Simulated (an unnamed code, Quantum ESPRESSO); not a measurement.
# From contact to tunnelling: hexagonal BN layers between Cu(111) leads, part 4 of 5

Aim: how the conductance falls as the barrier grows, for hexagonal BN layers between Cu(111) leads.

Quantum ESPRESSO 7.5; plane-wave DFT, PBE, GBRV ultrasoft pseudopotentials; cross-check by the unnamed code with PAW datasets.

So far. Step 6 (Transmission with pwcond.x, 2 layers): T goes from 0.0403 to 0.00194, a factor of 21. Step 7 (Cross-check with the unnamed code, 2 layers): the unnamed code finds T = 0.00194 against pwcond's 0.00194.

### 8. Self-consistent run, 3 layers

Level of this step: plane-wave DFT, PBE, GBRV ultrasoft pseudopotentials (Quantum ESPRESSO 7.5).

System of this step: 3 layers of hexagonal BN between Cu(111) leads, 3.2 Å off each face. The cell holds 19 atoms: 13 Cu, 3 B and 3 N. Cell: a = 2.574 Å, b = 2.574 Å, c = 38.279 Å, α = 90.0°, β = 90.0°, γ = 60.0°. It derives from BN. Regions: left lead, 6 atoms (6 Cu); channel, 7 atoms (3 B, 3 N and 1 Cu); right lead, 6 atoms (6 Cu). The structure is stacked along c, and the current runs across the ab planes.

File j2.scf.in:

```
&control
  prefix = 'j2.scf'
  outdir = './out'
  pseudo_dir = './pseudo'
  calculation = 'scf'
  tprnfor = .true.
/
&system
  ibrav = 0
  nat = 19
  ntyp = 3
  ecutwfc = 40
  ecutrho = 200
  occupations = 'smearing'
  smearing = 'mv'
  degauss = 0.01
/
&electrons
  conv_thr = 1e-07
  mixing_beta = 0.25
  electron_maxstep = 120
  mixing_mode = 'local-TF'
/
ATOMIC_SPECIES
  Cu  63.5460  cu_pbe_v1.2.uspp.F.UPF
  B   10.8100  b_pbe_v1.4.uspp.F.UPF
  N   14.0070  n_pbe_v1.2.uspp.F.UPF
CELL_PARAMETERS angstrom
  2.57386868351903 0.00000000000000 0.00000000000000
  1.28693434175952 2.22903566593269 0.00000000000000
  0.00000000000000 0.00000000000000 38.27865975820286
ATOMIC_POSITIONS crystal
  Cu  0.000000000000 0.000000000000 0.000000000000
  Cu  0.333333333000 0.333333333000 0.054901477563
  Cu  0.666666667000 0.666666667000 0.109802955126
  Cu  0.000000000000 0.000000000000 0.164704432688
  Cu  0.333333333000 0.333333333000 0.219605910251
  Cu  0.666666667000 0.666666667000 0.274507387814
  B   0.666666667000 0.666666667000 0.358104881044
  N   0.000000000000 0.000000000000 0.358104881044
  B   0.000000000000 0.000000000000 0.445098522437
  N   0.666666667000 0.666666667000 0.445098522437
  B   0.666666667000 0.666666667000 0.532092163830
  N   0.000000000000 0.000000000000 0.532092163830
  Cu  0.666666667000 0.666666667000 0.615689657060
  Cu  0.000000000000 0.000000000000 0.670591134623
  Cu  0.333333333000 0.333333333000 0.725492612186
  Cu  0.666666667000 0.666666667000 0.780394089749
  Cu  0.000000000000 0.000000000000 0.835295567312
  Cu  0.333333333000 0.333333333000 0.890197044874
  Cu  0.666666667000 0.666666667000 0.945098522437
K_POINTS automatic
  11 11 1 0 0 0
```

The run is started by

```
OMP_NUM_THREADS=1 mpirun -n 4 pw.x -nk 4 -in j2.scf.in > j2.scf.out
```

Numbers of over 12 decimals in the logs are rounded to 6 here.

The program printed:

```text
[banner, memory and clock lines left out]
Program PWSCF v.7.5 starts
[...]
Message from routine setup:
[...]
number of electrons       =       271.00
     number of Kohn-Sham states=          163
     kinetic-energy cutoff     =      40.0000  Ry
     charge density cutoff     =     200.0000  Ry
[...]
number of k points=    16  Marzari-Vanderbilt smearing, width (Ry)=  0.0100
[...]
Dense  grid:    70333 G-vectors     FFT dimensions: (  24,  24, 360)
[...]
Starting wfcs are  193 randomized atomic wfcs
[...]
estimated scf accuracy    <   39727.29321365 Ry
[...]
estimated scf accuracy    <   21310.45358175 Ry
[...]
estimated scf accuracy    <    4128.54594455 Ry
[...]
estimated scf accuracy    <    3003.90651609 Ry
[...]
estimated scf accuracy    <    2846.56398746 Ry
[...]
negative rho (up, down):  1.550E+01 0.000E+00
[...]
estimated scf accuracy    <    4965.98008900 Ry
[...]
estimated scf accuracy    <   97577.91655743 Ry
[...]
estimated scf accuracy    <    3385.13071800 Ry
[...]
estimated scf accuracy    <    3228.62289223 Ry
[...]
estimated scf accuracy    <    3171.61391075 Ry
[...]
estimated scf accuracy    <    2819.46915562 Ry
[...]
estimated scf accuracy    <    2393.56714538 Ry
[...]
estimated scf accuracy    <       0.00002924 Ry
[...]
estimated scf accuracy    <       0.00001106 Ry
[...]
estimated scf accuracy    <       0.00000764 Ry
[...]
estimated scf accuracy    <       0.00000325 Ry
[...]
estimated scf accuracy    <       0.00000174 Ry
[...]
estimated scf accuracy    <       0.00000073 Ry
[...]
estimated scf accuracy    <       0.00000045 Ry
[...]
estimated scf accuracy    <       0.00000035 Ry
[...]
estimated scf accuracy    <       0.00000017 Ry
[...]
the Fermi energy is    12.8002 ev
!    total energy              =   -5329.24441525 Ry
     estimated scf accuracy    <       0.00000007 Ry
     smearing contrib. (-TS)   =      -0.00082257 Ry
     internal energy E=F+TS    =   -5329.24359268 Ry
[...]
one-electron contribution =  -24462.57643315 Ry
     hartree contribution      =   12368.59329646 Ry
     xc contribution           =    -529.53284823 Ry
     ewald contribution        =    7294.27239224 Ry
     convergence has been achieved in  67 iterations
[...]
Total force =     0.016555     Total SCF correction =     0.002016
[...]
```

Numbers from this step:

```
free energy  : -72508.0641 eV
Fermi energy : 12.80 eV
```

### 9. The open system, 3 layers

File j2.cond.in:

```
&inputcond
  outdir = './out'
  prefixt = 'j2.scf'
  tran_file = 'j2.cond.dat'
  bdl = 2.4494897430
  bds = 14.8720329072
  ikind = 1
  ewind = 4.0
  epsproj = 1e-05
  nz1 = 7
  energy0 = 0.4
  denergy = -0.4
/
10
  0.00000000 0.00000000 0.01562500
  0.00000000 0.12500000 0.09375000
  0.00000000 0.25000000 0.09375000
  0.00000000 0.37500000 0.09375000
  0.00000000 0.50000000 0.04687500
  0.12500000 0.25000000 0.09375000
  0.12500000 0.37500000 0.18750000
  0.12500000 0.50000000 0.18750000
  0.25000000 0.50000000 0.09375000
  0.25000000 0.62500000 0.09375000
3
```

The run is started by

```
OMP_NUM_THREADS=1 mpirun -n 4 pwcond.x -in j2.cond.in > j2.cond.out
```

The program printed:

```text
[banner, memory and clock lines left out]
Program PWCOND v.7.5 starts

          URL

     ./out/j2.scf.save/

     IMPORTANT: XC functional enforced from input :
     Exchange-correlation= PBE
                           (   1   4   3   4   0   0   0)
     Any further DFT definition will be discarded
     Please, verify this is what you really want

     Check: negative core charge=   -0.000001
     Reading collected, re-writing distributed wavefunctions

===== INPUT FILE containing all the regions =====

     GEOMETRY:

     lattice parameter (alat)  =       4.8639  a.u.
[...]
---  ie =          3  ik =         10
 Nchannels of the left tip =            0
 Right moving states:
   k1(2pi/a)   k2(2pi/a)   E-Ef (eV)
 Left moving states:
   k1(2pi/a)   k2(2pi/a)   E-Ef (eV)

 to transmit
          E-Ef(ev), T =   -0.4000000   0.0000000
   T_tot     0.40000      0.98642E-04
   T_tot     0.00000      0.19366E-03
   T_tot    -0.40000      0.13738E-03

Note: The following floating-point exceptions are signalling: IEEE_UNDERFLOW_FLAG
Note: The following floating-point exceptions are signalling: IEEE_UNDERFLOW_FLAG
Note: The following floating-point exceptions are signalling: IEEE_UNDERFLOW_FLAG
Note: The following floating-point exceptions are signalling: IEEE_UNDERFLOW_FLAG
```

This step gave:

- lead channels at the Fermi level, one spin: 0.8906
- transmission at the Fermi level, one spin: 9.68e-5
- conductance: 9.68e-5 G₀

Per spin; mean over the k mesh across the current. Table of transmission, zone mean by energy, zero at the Fermi level:

```
energy (eV)  transmission, zone mean
     -0.400                   6.9e-5
      0.000                   9.7e-5
      0.400                   4.9e-5
```

At 0.000 eV; k in fractions of b1, b2. Transmission by k point:

```
   k1     k2   weight        t  channels
    0      0  0.01562        0         0
    0  0.125  0.09375  7.56e-4         1
    0   0.25  0.09375  8.57e-5         1
    0  0.375  0.09375  4.50e-6         1
    0    0.5  0.04688  8.80e-6         1
0.125   0.25  0.09375  1.43e-4         1
0.125  0.375   0.1875  1.94e-5         1
0.125    0.5   0.1875  1.00e-7         1
 0.25    0.5  0.09375  1.50e-7         1
 0.25  0.625  0.09375        0         0
```

T goes from 0.00194 to 9.7e-5, a factor of 20.

### 10. The same in the unnamed code, 3 layers

Level of this step: plane-wave DFT, PBE, unnamed-code PAW (unnamed code).

File input.yaml:

```yaml
crystal:
  lattice:
    - [2.5738686835, 0.0, 0.0]
    - [1.2869343418, 2.2290356659, 0.0]
    - [0.0, 0.0, 38.2786597582]
  atoms:
    - { symbol: Cu, position: [0.0, 0.0, 0.0] }
    - { symbol: Cu, position: [0.333333333, 0.333333333, 0.0549014776] }
    - { symbol: Cu, position: [0.666666667, 0.666666667, 0.1098029551] }
    - { symbol: Cu, position: [0.0, 0.0, 0.1647044327] }
    - { symbol: Cu, position: [0.333333333, 0.333333333, 0.2196059103] }
    - { symbol: Cu, position: [0.666666667, 0.666666667, 0.2745073878] }
    - { symbol: B, position: [0.666666667, 0.666666667, 0.358104881] }
    - { symbol: "N", position: [0.0, 0.0, 0.358104881] }
    - { symbol: B, position: [0.0, 0.0, 0.4450985224] }
    - { symbol: "N", position: [0.666666667, 0.666666667, 0.4450985224] }
    - { symbol: B, position: [0.666666667, 0.666666667, 0.5320921638] }
    - { symbol: "N", position: [0.0, 0.0, 0.5320921638] }
    - { symbol: Cu, position: [0.666666667, 0.666666667, 0.6156896571] }
    - { symbol: Cu, position: [0.0, 0.0, 0.6705911346] }
    - { symbol: Cu, position: [0.333333333, 0.333333333, 0.7254926122] }
    - { symbol: Cu, position: [0.666666667, 0.666666667, 0.7803940897] }
    - { symbol: Cu, position: [0.0, 0.0, 0.8352955673] }
    - { symbol: Cu, position: [0.333333333, 0.333333333, 0.8901970449] }
    - { symbol: Cu, position: [0.666666667, 0.666666667, 0.9450985224] }
kpoints:
  mp_grid: { grid: [11, 11, 1] }
hamiltonian:
  xc: pbe
scf:
  occupations: { method: fermi_dirac, width: 0.1 }
  convergence: { dr2_threshold: 1.0e-08 }
output:
  transmission: { leads: [[0, 3]], e_range: [-0.4, 0.4], de: 0.4, kmesh: [8, 8] }
  write_potential: true
  write_density: true
  volumetric_format: npy
```

The run is started by

```
dft run input.yaml --threads 4 --pin off --max-ram 8192MiB --backend cpu --events-out ev --progress --plain --runs-dir out
```

The program printed:

```text
[...]
Crystal: 19 atoms, lattice volume = 219.614 Å³
Basis set: ecut = 420 eV, 4405 PW (Γ)
Bands: 163, of which v1, the nominal top of the filled ones, is band 136 counted from 1 (135 counted from 0)
Symmetry: 6 space group operations
[...]
k-points: 16 of 121 (time reversal used)
[...]
k-point 15: bands = [... 132 lower, 15.5866, 15.6251, 15.6370, 15.7179, 15.8024, 15.8526, 16.0155, 16.2307, ... 23 higher]
--- Transmission ---
  basis      : 55 plane waves across, 48 finite elements along
  points     : 10, standing for a mesh of 8 x 8
[...]
channels       : 8.906250e-1 a spin
[...]
slowest decay  : 0.1790 /Å at (0.0000, 0.0000)
  junction   : crystal 0 to crystal 0, -1.75 to 30.23 Å
    transmission   : 9.165263e-5 a spin
[...]
[key lines of the parts left out:]
SCF converged after 10 iterations
Free energy (F): -87753.371588 eV
Fermi energy:    13.250879 eV
```

The job ended after 48 s (4 threads; peak memory 1.2 GiB; 3.1 min of CPU time).

This step gave:

```
free energy                                  : -87753.3716 eV
energy at zero smearing                      : -87753.3099 eV
smearing term TS                             : 0.1234 eV
Fermi energy                                 : 13.25 eV
symmetry operations                          : 6
transmission at the Fermi level, one spin    : 9.17e-5
step of the lead's Hamiltonian over a period : 13.6 meV
```

Per spin; mean over the k mesh across the current. The transmission, zone mean by energy, zero at the Fermi level:

```
energy (eV)  transmission, zone mean
     -0.400                   6.6e-5
      0.000                   9.2e-5
      0.400                   7.9e-5
```

The unnamed code finds T = 9.2e-5 against pwcond's 9.7e-5.

### 11. Ground state, 4 layers

Level of this step: plane-wave DFT, PBE, GBRV ultrasoft pseudopotentials (Quantum ESPRESSO 7.5).

System of this step: 4 layers of hexagonal BN between Cu(111) leads, 3.2 Å off each face. The cell holds 20 atoms: 12 Cu, 4 B and 4 N. Cell: a = 2.574 Å, b = 2.574 Å, c = 39.507 Å, α = 90.0°, β = 90.0°, γ = 60.0°. It derives from BN. Regions: left lead, 6 atoms (6 Cu); channel, 8 atoms (4 B and 4 N); right lead, 6 atoms (6 Cu). The structure is stacked along c, and the current runs across the ab planes.

File j3.scf.in:

```
&control
  prefix = 'j3.scf'
  outdir = './out'
  pseudo_dir = './pseudo'
  calculation = 'scf'
  tprnfor = .true.
/
&system
  ibrav = 0
  nat = 20
  ntyp = 3
  ecutwfc = 40
  ecutrho = 200
  occupations = 'smearing'
  smearing = 'mv'
  degauss = 0.01
/
&electrons
  conv_thr = 1e-07
  mixing_beta = 0.25
  electron_maxstep = 120
  mixing_mode = 'local-TF'
/
ATOMIC_SPECIES
  Cu  63.5460  cu_pbe_v1.2.uspp.F.UPF
  B   10.8100  b_pbe_v1.4.uspp.F.UPF
  N   14.0070  n_pbe_v1.2.uspp.F.UPF
CELL_PARAMETERS angstrom
  2.57386868351903 0.00000000000000 0.00000000000000
  1.28693434175952 2.22903566593269 0.00000000000000
  0.00000000000000 0.00000000000000 39.50710477835261
ATOMIC_POSITIONS crystal
  Cu  0.000000000000 0.000000000000 0.000000000000
  Cu  0.333333333000 0.333333333000 0.053194355588
  Cu  0.666666667000 0.666666667000 0.106388711177
  Cu  0.000000000000 0.000000000000 0.159583066765
  Cu  0.333333333000 0.333333333000 0.212777422354
  Cu  0.666666667000 0.666666667000 0.265971777942
  B   0.666666667000 0.666666667000 0.346969867222
  N   0.000000000000 0.000000000000 0.346969867222
  B   0.000000000000 0.000000000000 0.431258503878
  N   0.666666667000 0.666666667000 0.431258503878
  B   0.666666667000 0.666666667000 0.515547140534
  N   0.000000000000 0.000000000000 0.515547140534
  B   0.000000000000 0.000000000000 0.599835777190
  N   0.666666667000 0.666666667000 0.599835777190
  Cu  0.000000000000 0.000000000000 0.680833866469
  Cu  0.333333333000 0.333333333000 0.734028222058
  Cu  0.666666667000 0.666666667000 0.787222577646
  Cu  0.000000000000 0.000000000000 0.840416933235
  Cu  0.333333333000 0.333333333000 0.893611288823
  Cu  0.666666667000 0.666666667000 0.946805644412
K_POINTS automatic
  11 11 1 0 0 0
```

The run is started by

```
OMP_NUM_THREADS=1 mpirun -n 4 pw.x -nk 4 -in j3.scf.in > j3.scf.out
```

The program printed:

```text
[banner, memory and clock lines left out]
Program PWSCF v.7.5 starts
[...]
Message from routine setup:
[...]
number of electrons       =       260.00
     number of Kohn-Sham states=          156
     kinetic-energy cutoff     =      40.0000  Ry
     charge density cutoff     =     200.0000  Ry
[...]
number of k points=    16  Marzari-Vanderbilt smearing, width (Ry)=  0.0100
[...]
Dense  grid:    72649 G-vectors     FFT dimensions: (  24,  24, 360)
[...]
Starting wfcs are  188 randomized atomic wfcs
[...]
estimated scf accuracy    <   43022.51981462 Ry
[...]
estimated scf accuracy    <   28010.33989588 Ry
[...]
estimated scf accuracy    <    6002.83237190 Ry
[...]
estimated scf accuracy    <    4641.56458694 Ry
[...]
estimated scf accuracy    <    3960.36444983 Ry
[...]
negative rho (up, down):  6.068E+00 0.000E+00
[...]
estimated scf accuracy    <    4123.37864062 Ry
[...]
estimated scf accuracy    <   53179.24506646 Ry
[...]
estimated scf accuracy    <    5426.86257820 Ry
[...]
estimated scf accuracy    <    6101.63620414 Ry
[...]
negative rho (up, down):  5.474E-05 0.000E+00
[...]
estimated scf accuracy    <    5681.57610180 Ry
[...]
negative rho (up, down):  3.194E-05 0.000E+00
[...]
estimated scf accuracy    <    5410.35275369 Ry
[...]
negative rho (up, down):  1.080E-05 0.000E+00
[...]
estimated scf accuracy    <    5126.00685424 Ry
[...]
estimated scf accuracy    <       0.00020170 Ry
[...]
estimated scf accuracy    <       0.00011907 Ry
[...]
estimated scf accuracy    <       0.00007308 Ry
[...]
estimated scf accuracy    <       0.00003835 Ry
[...]
estimated scf accuracy    <       0.00001421 Ry
[...]
estimated scf accuracy    <       0.00000240 Ry
[...]
estimated scf accuracy    <       0.00000093 Ry
[...]
estimated scf accuracy    <       0.00000028 Ry
[...]
estimated scf accuracy    <       0.00000013 Ry
[...]
the Fermi energy is    12.0453 ev
!    total energy              =   -4952.17821775 Ry
     estimated scf accuracy    <       0.00000007 Ry
     smearing contrib. (-TS)   =       0.00079352 Ry
     internal energy E=F+TS    =   -4952.17901127 Ry
[...]
one-electron contribution =  -32097.71695801 Ry
     hartree contribution      =   16176.30867638 Ry
     xc contribution           =    -499.11025761 Ry
     ewald contribution        =   11468.33952797 Ry
     convergence has been achieved in  64 iterations
[...]
Total force =     0.016968     Total SCF correction =     0.001274
[...]
```

Numbers from this step:

- free energy: -67377.8171 eV
- Fermi energy: 12.05 eV

[end of part 4 of 5]

[Logs are printed without paths, hosts, clocks, repeated set-up lines and the standing remarks that a program may print on its own settings, such as how far it seeks lower states.]

[Hosts, paths, dates, database ids (printed as entryN), source tags and the programs' standing remarks are cut or masked in the printed files.]

[Maps of the electrostatic potential energy from the unnamed code leave out the sawtooth potential of an applied field or a dipole correction, so their vacuum need not be flat; planar profiles and work functions include it.]
